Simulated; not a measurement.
# LaH3 (model cell, started as ReO3 type): following an unstable mode, part 2 of 3

Aim: this structure of LaH3 (model cell, started as ReO3 type) is to be tested for unstable modes, and one is followed downhill.

DFT PBE, scalar-relativistic, plane waves, PAW.

So far, highest frequency on the path or at a solved wavevector (cm⁻¹): step 2 (phonons on a q mesh) 1534. Also lowest frequency on the path (cm⁻¹): step 2 -254.

The structure was built from a prototype and need not be the compound's stable phase.

## Step 6: Relaxing from the distorted cell

Starting from the lowest point found, all atoms and the cell are let go, so that strain and other modes of the same symmetry can join in.

input.yaml reads:

```yaml
crystal:
  lattice:
    - [4.6307254112, 0.0, 0.0]
    - [0.0, 4.6307254112, 0.0]
    - [0.0, 0.0, 4.6307254112]
  atoms:
    - { symbol: La, position: [0.0, 0.0, 0.0] }
    - { symbol: H, position: [0.5, -0.0488636552, 0.0488636552] }
    - { symbol: H, position: [-0.0488636552, 0.5, -0.0488636552] }
    - { symbol: H, position: [0.0488636552, 0.0488636552, 0.5] }
kpoints:
  mp_grid: { grid: [8, 8, 8] }
hamiltonian:
  xc: pbe
scf:
  occupations: { method: fixed }
output:
  forces: true
  stress: true
  eigenvalues: true
  write_density: true
  write_potential: true
  elf: true
  volumetric_format: npy
relax:
  adjacent_minimum: "off"
  f_tol: 0.002
  max_steps: 120
  cell: { stress_tol: 0.03 }
```

Command:

```
dft run input.yaml --threads 4 --pin off --max-ram 7168MiB --backend cpu --events-out ev --progress --plain --runs-dir out
```

Numbers of over 12 decimals in the logs are rounded to 6 here.

What it wrote:

```text
[...]
Crystal: 4 atoms, lattice volume = 99.300 Å³
Basis set: ecut = 420 eV, 1935 PW (Γ), exchange–correlation on 64×64×64 points (8 copies of the dense FFT grid, shifted against one another)
Bands: 11, of which v1, the nominal top of the filled ones, is band 7 counted from 1 (6 counted from 0)
Symmetry: 6 space group operations
[...]
k-points: 65 of 512 (time reversal used)
[...]
SCF iter   1: F=—  HF=-6298.256117 eV  |F-HF|=—  |Δ(HF+E_count)|=         —  Δρ=7.00e-3  dr2=5.30e-2  ethr=1.77e-3  ⟨swp⟩=3.1  Hψ=3407  notcnv=0  defer=16
[...]
SCF iter   7: F=-6298.241518 eV  HF=-6298.241518 eV  |F-HF|=1.77e-7  |Δ(HF+E_count)|=   3.28e-6  Δρ=3.44e-6  dr2=1.72e-8  ethr=7.14e-10  ⟨swp⟩=12.1  Hψ=5836  notcnv=0
SCF 1 converged in 7 iterations: F = -6298.241518 eV  dr2 = 1.72e-8
[...]
relax step   1: F+E_penalty+E_count = -6298.24151833 eV  Δ(F+E_penalty+E_count) = +0.000e0 eV  max|allowed force component| = 3.711e-3 eV/Å  Δτ_max = 0.0000 Å  P = -1.012 GPa  Ω = 99.300 Å³  (7 SCF iters, dr2 threshold 1.00e-7 eV, accepted)
Crystal: 4 atoms, lattice volume = 93.813 Å³
Basis set: ecut = 420 eV, 1851 PW (Γ), exchange–correlation on 64×64×64 points (8 copies of the dense FFT grid, shifted against one another)
[...]
iter 1 solved again at ethr=1.86e-4 eV; its pass at ethr=3.10e-3 eV (dr2=2.61e-2 eV) is discarded
[...]
SCF iter   6: F=-6298.264952 eV  HF=-6298.264951 eV  |F-HF|=9.21e-7  |Δ(HF+E_count)|=   1.28e-5  Δρ=8.88e-6  dr2=1.49e-7  ethr=2.86e-9  ⟨swp⟩=19.0  Hψ=10582  notcnv=0
SCF 2 converged in 6 iterations: F = -6298.264952 eV  dr2 = 1.49e-7
  Residual-converged pass: ⟨swp⟩=1.0  Hψ=977  notcnv=0  max |occ|·‖R‖ = 7.0e-9 eV (tolerance 1.0e-8 eV)  dr2=1.49e-7  dr2_onsite=1.42e-9  max |Δocc| = 0.0e0
relax step   2: F+E_penalty+E_count = -6298.26495200 eV  Δ(F+E_penalty+E_count) = -2.343e-2 eV  max|allowed force component| = 5.153e-2 eV/Å  Δτ_max = 0.0416 Å  P = +0.254 GPa  Ω = 93.813 Å³  energy of the carried Pulay correction = +1.970e-3 eV  (6 SCF iters, dr2 threshold 4.00e-7 eV, accepted)
Crystal: 4 atoms, lattice volume = 89.717 Å³
Basis set: ecut = 420 eV, 1779 PW (Γ), exchange–correlation on 64×64×64 points (8 copies of the dense FFT grid, shifted against one another)
[...]
SCF iter   6: F=-6298.309075 eV  HF=-6298.309075 eV  |F-HF|=1.83e-8  |Δ(HF+E_count)|=   2.09e-7  Δρ=3.89e-6  dr2=7.06e-9  ethr=9.94e-10  ⟨swp⟩=7.4  Hψ=4551  notcnv=0
SCF 3 converged in 6 iterations: F = -6298.309075 eV  dr2 = 7.06e-9
relax step   3: F+E_penalty+E_count = -6298.30907546 eV  Δ(F+E_penalty+E_count) = -4.412e-2 eV  max|allowed force component| = 3.020e-2 eV/Å  Δτ_max = 0.1971 Å  P = -0.147 GPa  Ω = 89.717 Å³  energy of the carried Pulay correction = +3.515e-3 eV  (6 SCF iters, dr2 threshold 4.00e-7 eV, accepted)
[... from here on, the SCF cycles and remarks between the steps are left out ...]
relax step   4: F+E_penalty+E_count = -6298.36908406 eV  Δ(F+E_penalty+E_count) = -6.001e-2 eV  max|allowed force component| = 4.289e-3 eV/Å  Δτ_max = 0.1957 Å  P = -0.382 GPa  Ω = 84.117 Å³  energy of the carried Pulay correction = +5.739e-3 eV  (6 SCF iters, dr2 threshold 4.00e-7 eV, accepted)
relax step   5: F+E_penalty+E_count = -6298.44095356 eV  Δ(F+E_penalty+E_count) = -7.187e-2 eV  max|allowed force component| = 1.591e-2 eV/Å  Δτ_max = 0.1463 Å  P = -0.009 GPa  Ω = 77.957 Å³  energy of the carried Pulay correction = +8.349e-3 eV  (6 SCF iters, dr2 threshold 4.00e-7 eV, accepted)
relax step   6: F+E_penalty+E_count = -6298.50645772 eV  Δ(F+E_penalty+E_count) = -6.550e-2 eV  max|allowed force component| = 9.162e-3 eV/Å  Δτ_max = 0.1200 Å  P = +0.035 GPa  Ω = 72.979 Å³  energy of the carried Pulay correction = +1.060e-2 eV  (6 SCF iters, dr2 threshold 4.00e-7 eV, accepted)
relax step   7: F+E_penalty+E_count = -6298.54495879 eV  Δ(F+E_penalty+E_count) = -3.850e-2 eV  max|allowed force component| = 1.215e-3 eV/Å  Δτ_max = 0.0826 Å  P = -0.005 GPa  Ω = 68.764 Å³  energy of the carried Pulay correction = +1.260e-2 eV  (5 SCF iters, dr2 threshold 4.00e-7 eV, accepted)
relax step   8: F+E_penalty+E_count = -6298.48451122 eV  Δ(F+E_penalty+E_count) = +6.045e-2 eV  max|allowed force component| = 1.724e-1 eV/Å  Δτ_max = 0.1916 Å  P = +0.993 GPa  Ω = 68.593 Å³  energy of the carried Pulay correction = +1.269e-2 eV  (6 SCF iters, dr2 threshold 4.00e-7 eV, rejected (line search))
relax step   9: F+E_penalty+E_count = -6298.54743603 eV  Δ(F+E_penalty+E_count) = -2.477e-3 eV  max|allowed force component| = 1.544e-2 eV/Å  Δτ_max = 0.0478 Å  P = -0.069 GPa  Ω = 66.484 Å³  energy of the carried Pulay correction = +1.373e-2 eV  (9 SCF iters, accepted)
relax step  10: F+E_penalty+E_count = -6298.54843638 eV  Δ(F+E_penalty+E_count) = -1.000e-3 eV  max|allowed force component| = 1.846e-3 eV/Å  Δτ_max = 0.0229 Å  P = +0.007 GPa  Ω = 67.248 Å³  energy of the carried Pulay correction = +1.335e-2 eV  (5 SCF iters, dr2 threshold 2.95e-7 eV, accepted)
relax step  11: F+E_penalty+E_count = -6298.54838402 eV  Δ(F+E_penalty+E_count) = +5.236e-5 eV  max|allowed force component| = 1.723e-4 eV/Å  Δτ_max = 0.0045 Å  P = -0.001 GPa  Ω = 67.437 Å³  energy of the carried Pulay correction = +1.325e-2 eV  (6 SCF iters, accepted)
relax step  12: F+E_penalty+E_count = -6298.55074152 eV  Δ(F+E_penalty+E_count) = -2.357e-3 eV  max|allowed force component| = 1.974e-4 eV/Å  Δτ_max = 0.0000 Å  P = +0.029 GPa  Ω = 67.437 Å³  stress off target by 2.09e-1 GPa  SCF on the basis re-selected at this cell (its energy is not comparable with the rows above)  (6 SCF iters)
relax step  13: F+E_penalty+E_count = -6298.55127092 eV  Δ(F+E_penalty+E_count) = -5.294e-4 eV  max|allowed force component| = 1.026e-3 eV/Å  Δτ_max = 0.0024 Å  P = +0.011 GPa  Ω = 67.102 Å³  energy of the carried Pulay correction = +1.798e-4 eV  (4 SCF iters, dr2 threshold 1.10e-7 eV, accepted)
[...]
SCF iter   4: F=-6298.551100 eV  HF=-6298.551100 eV  |F-HF|=5.09e-11  |Δ(HF+E_count)|=   1.85e-8  Δρ=1.38e-7  dr2=1.17e-11  ethr=1.00e-12  ⟨swp⟩=7.7  Hψ=5174  notcnv=0
SCF 14 converged in 4 iterations: F = -6298.551100 eV  dr2 = 1.17e-11
relax step  14: F+E_penalty+E_count = -6298.55109978 eV  Δ(F+E_penalty+E_count) = +1.711e-4 eV  max|allowed force component| = 1.041e-3 eV/Å  Δτ_max = 0.0000 Å  P = +0.009 GPa  Ω = 67.102 Å³  stress off target by 1.07e-2 GPa  SCF on the basis re-selected at this cell (its energy is not comparable with the rows above)  (4 SCF iters)
basis re-selected at this cell: Δ(F+E_penalty+E_count) = +1.711e-4 eV, ΔP = -0.002 GPa vs the last step (what re-selecting the basis moved, of the pressure what is left beyond the Pulay correction that the steps carried, after the strain that the cell walked since its last selection, with what the two solves' SCF thresholds leave and, on support functions, any second-order correction that the steps lacked; it is no m [...]
SCF converged after 4 iterations
Free energy (F): -6298.551100 eV
[...]
Internal energy: -6298.551100 eV  (E = F + TS)
E sigma→0 (E₀):  -6298.551100 eV
Fermi energy:    3.473266 eV
[...]
--- Forces (eV/Å), atoms counted from 1 ---
  atom   1  La    -0.00000000     0.00000000    -0.00000000
  atom   2  H     -0.00000000    -0.00104086     0.00104086
  atom   3  H     -0.00104086    -0.00000000    -0.00104086
  atom   4  H      0.00104086     0.00104086    -0.00000000
  max |Σ_I F_I| component: 1.81e-16 eV/Å
--- Stress (GPa, compression-positive) ---
        0.009043       0.001664       0.001664
        0.001664       0.009043      -0.001664
        0.001664      -0.001664       0.009043
  P = ⅓ Tr σ = 0.0090 GPa (0.090 kbar)
--- Band table (eV; the first three rows and the last of 65) ---
  k-point 0: bands = [... 3 lower, -11.1211, -0.1425, 2.4502, 2.4502, 6.7186, 6.7186, 6.7548, 6.9238]
  k-point 1: bands = [... 3 lower, -11.1426, 0.0357, 2.3702, 2.5263, 6.6698, 6.7183, 6.7858, 6.9244]
  k-point 2: bands = [... 3 lower, -11.1741, 0.4820, 2.2428, 2.6216, 6.6388, 6.7141, 6.8031, 6.9476]
  k-point 64: bands = [... 3 lower, -11.4964, 2.8357, 2.8417, 2.8417, 4.9574, 6.7380, 6.7380, 6.7540]
--- Relaxed structure (12 steps of the walk, 11 accepted, 2 SCFs on fresh bases) ---
  F+E_penalty+E_count = -6298.55109978 eV   max|allowed force component| = 1.041e-3 eV/Å   (the final SCF, on the basis selected at the relaxed cell)
  cell:  # Å, volume = 67.1018 Å³
    - [4.151378, -0.629988, -0.629988]
    - [-0.629988, 4.151378, 0.629988]
    - [-0.629988, 0.629988, 4.151378]
  atoms:
    - { symbol: La, position: [-9.599422363587339e-19, 5.619174066490139e-19, 1.7008249532760197e-18] }
    - { symbol: H, position: [0.500000, -0.171964, 0.171964] }
    - { symbol: H, position: [-0.171964, 0.500000, -0.171964] }
    - { symbol: H, position: [0.171964, 0.171964, 0.500000] }
```

It took 34 s on 4 threads of Arm Neoverse V2, shared host; peak memory 0.49 GiB.

Relaxation path:

```
step  energy less that of the first step (eV)  largest force component (eV/Å)  pressure (GPa)  volume (Å³)
   1                                   0.0000                          0.0037           -1.01        99.30
   2                                  -0.0234                          0.0515            0.25        93.81
   3                                  -0.0676                          0.0302           -0.15        89.72
   4                                  -0.1276                          0.0043           -0.38        84.12
   5                                  -0.1994                          0.0159           -0.01        77.96
   6                                  -0.2649                          0.0092            0.03        72.98
   7                                  -0.3034                          0.0012            0.00        68.76
   8                                  -0.2430                          0.1724            0.99        68.59
   9                                  -0.3059                          0.0154           -0.07        66.48
  10                                  -0.3069                          0.0018            0.01        67.25
  11                                  -0.3069                          0.0002            0.00        67.44
 12*                                  -0.3092                          0.0002            0.03        67.44
  13                                  -0.3098                          0.0010            0.01        67.10
 14*                                  -0.3096                          0.0010            0.01        67.10
```

Relaxation steps marked * repeat the geometry before them on a plane-wave basis chosen anew for their cell, so energy and pressure can jump there. Relaxation step 8 was tried and not accepted.

Forces are held to the 6 operations that the run works with; a distortion that breaks them can't arise in this run.

```csv
cell as run,before,after,change
a (Å),4.631,4.246,-8.3 %
b (Å),4.631,4.246,-8.3 %
c (Å),4.631,4.246,-8.3 %
α (°),90.00,71.81,-20.2 %
β (°),90.00,108.19,+20.2 %
γ (°),90.00,108.19,+20.2 %
volume (Å³/atom),24.82,16.78,-32.4 %
```

The atoms that moved most (Å, as changes of fractional coordinates times the final cell):

| atom | dx | dy | dz | length |
| --- | --- | --- | --- | --- |
| H4 | 0.433 | 0.433 | 0.000 | 0.613 |
| H3 | -0.433 | 0.000 | -0.433 | 0.613 |
| H2 | 0.000 | -0.433 | 0.433 | 0.613 |

This step gave:

- pressure: 0.009043 GPa
- gap on the k-mesh: 1.484 eV
- volume per atom: 16.78 Å³

Electrostatic potential energy in the ac plane at fractional y = 0.000, with atoms of La within 0.2 Å of it. With pseudopotentials it is smooth inside the atoms' cores, unlike the true potential.

Ten even steps from '0' (-41 eV) to '9' (8 eV), each cell a mean:
```
30158999986102
00478999986200
25789999987521
78899999988766
89999999998888
99999999999999
99999999999999
99999999999999
98899999999999
77788999999988
43468999999875
00147899998741
21037899998500
62047999987203
```
Columns run along a (4.2 Å; values clipped at the 3rd and 97th percentile), rows up along c (4.2 Å). Atoms in or near the plane, at fractional coordinates: La at (0.00, 0.00).

ELF in the ac plane at fractional y = 0.000, with atoms of La within 0.2 Å of it. It is the smooth field of the valence electrons, not physical close to the nuclei.

Ten even steps from '0' (0.01) to '9' (0.98), each cell a mean:
```
15861145226862
68730011026886
87310000026888
43233100014666
24787410001222
69999620000002
99998410000015
78763001210014
33310004641001
34310038973001
78741169983136
77773379972378
23784389943785
02773379624861
```
Columns run along a (4.2 Å), rows up along c (4.2 Å). Atoms in or near the plane, at fractional coordinates: La at (0.00, 0.00).

Valence density in the ac plane at fractional y = 0.000, with atoms of La within 0.2 Å of it. It is the smooth field of the valence electrons, not physical close to the nuclei.

Values in e/Å³, 14 rows by 14 columns, each cell a mean:
```
1.5 1.6 1.3 0.6 0.2 0.1 0.1 0.1 0.1 0.2 0.6 1.3 1.7 1.5
1.6 1.4 0.8 0.3 0.1 0.1 0.1 0.1 0.1 0.2 0.5 1.2 1.7 1.7
1.1 0.7 0.3 0.1 0.1 0.1 0.0 0.0 0.1 0.1 0.4 0.8 1.2 1.3
0.5 0.3 0.2 0.1 0.1 0.1 0.0 0.0 0.0 0.1 0.2 0.4 0.5 0.6
0.2 0.2 0.2 0.2 0.1 0.1 0.0 0.0 0.0 0.0 0.1 0.1 0.2 0.2
0.2 0.3 0.3 0.2 0.1 0.1 0.0 0.0 0.0 0.0 0.0 0.1 0.1 0.1
0.2 0.3 0.3 0.2 0.1 0.1 0.0 0.0 0.0 0.0 0.0 0.0 0.1 0.1
0.2 0.2 0.2 0.1 0.1 0.0 0.0 0.0 0.0 0.0 0.0 0.0 0.1 0.1
0.2 0.2 0.2 0.1 0.1 0.0 0.0 0.1 0.1 0.1 0.1 0.1 0.1 0.1
0.4 0.4 0.3 0.2 0.1 0.1 0.1 0.1 0.1 0.1 0.1 0.1 0.1 0.2
0.9 1.0 0.8 0.4 0.2 0.1 0.1 0.2 0.2 0.2 0.1 0.1 0.3 0.6
1.6 1.6 1.3 0.8 0.3 0.2 0.2 0.3 0.3 0.2 0.2 0.3 0.8 1.3
1.5 1.6 1.6 1.0 0.4 0.2 0.2 0.3 0.3 0.2 0.3 0.7 1.4 1.6
1.4 1.5 1.6 0.9 0.4 0.2 0.2 0.2 0.2 0.2 0.5 1.1 1.6 1.5
```
Columns run along a (4.2 Å), rows up along c (4.2 Å). Atoms in or near the plane, at fractional coordinates: La at (0.00, 0.00).

The distorted start has space group R32; the relaxation ends in R32.

## Step 7: The new phase in its own primitive cell

The relaxed structure is symmetrised, reduced to its primitive cell and relaxed tightly, as its phonons need.

input.yaml reads:

```yaml
crystal:
  lattice:
    - [2.4899987985, 1.4376014766, 3.1242465385]
    - [-2.4899987985, 1.4376014766, 3.1242465385]
    - [0.0, -2.8752029531, 3.1242465385]
  atoms:
    - { symbol: La, position: [0.0, 0.0, 0.0] }
    - { symbol: H, position: [0.8280359383, 0.5, 0.1719640617] }
    - { symbol: H, position: [0.5, 0.1719640617, 0.8280359383] }
    - { symbol: H, position: [0.1719640617, 0.8280359383, 0.5] }
kpoints:
  mp_grid: { grid: [6, 6, 6] }
hamiltonian:
  xc: pbe
scf:
  occupations: { method: fixed }
output:
  forces: true
  stress: true
  eigenvalues: true
relax:
  adjacent_minimum: "off"
  f_tol: 0.001
  max_steps: 60
  cell: { stress_tol: 0.01 }
```

What it wrote:

```text
[...]
Crystal: 4 atoms, lattice volume = 67.102 Å³
Basis set: ecut = 420 eV, 1301 PW (Γ), exchange–correlation on 60×60×60 points (8 copies of the dense FFT grid, shifted against one another)
Bands: 11, of which v1, the nominal top of the filled ones, is band 7 counted from 1 (6 counted from 0)
Symmetry: 6 space group operations
[...]
k-points: 32 of 216 (time reversal used)
[...]
--- Relaxed structure (3 steps of the walk, 2 accepted, 1 SCFs on fresh bases) ---
[...]
cell:  # Å, volume = 67.1044 Å³
    - [2.490145, 1.437686, 3.123999]
    - [-2.490145, 1.437686, 3.123999]
    - [0, -2.875372, 3.123999]
  atoms:
    - { symbol: La, position: [0, 0, 0] }
    - { symbol: H, position: [0.827911, 0.500000, 0.172089] }
    - { symbol: H, position: [0.500000, 0.172089, 0.827911] }
    - { symbol: H, position: [0.172089, 0.827911, 0.500000] }
[key lines of the parts left out:]
SCF converged after 4 iterations
Free energy (F): -6298.551113 eV
Fermi energy:    3.473339 eV
P = ⅓ Tr σ = 0.0004 GPa (0.004 kbar)
```

Wall time 3 s (4 threads); peak memory 0.37 GiB.

Little changed from the start: no atom moved by 0.005 Å and no cell edge by 0.1 %.

Numbers from this step:

- pressure: 3.82e-4 GPa
- direct gap on mesh: 2.093 eV

The largest force component left is 0.14 meV/Å and the pressure is 0.000 GPa, within the tolerances set. The cell now holds 16.78 Å³/atom.

[end of part 2 of 3]

[Logs are printed without paths, hosts, clocks, repeated set-up lines and the standing remarks that a program may print on its own settings, such as how far it seeks lower states.]

[Hosts, paths, dates, database ids (printed as entryN), source tags and the programs' standing remarks are cut or masked in the printed files.]
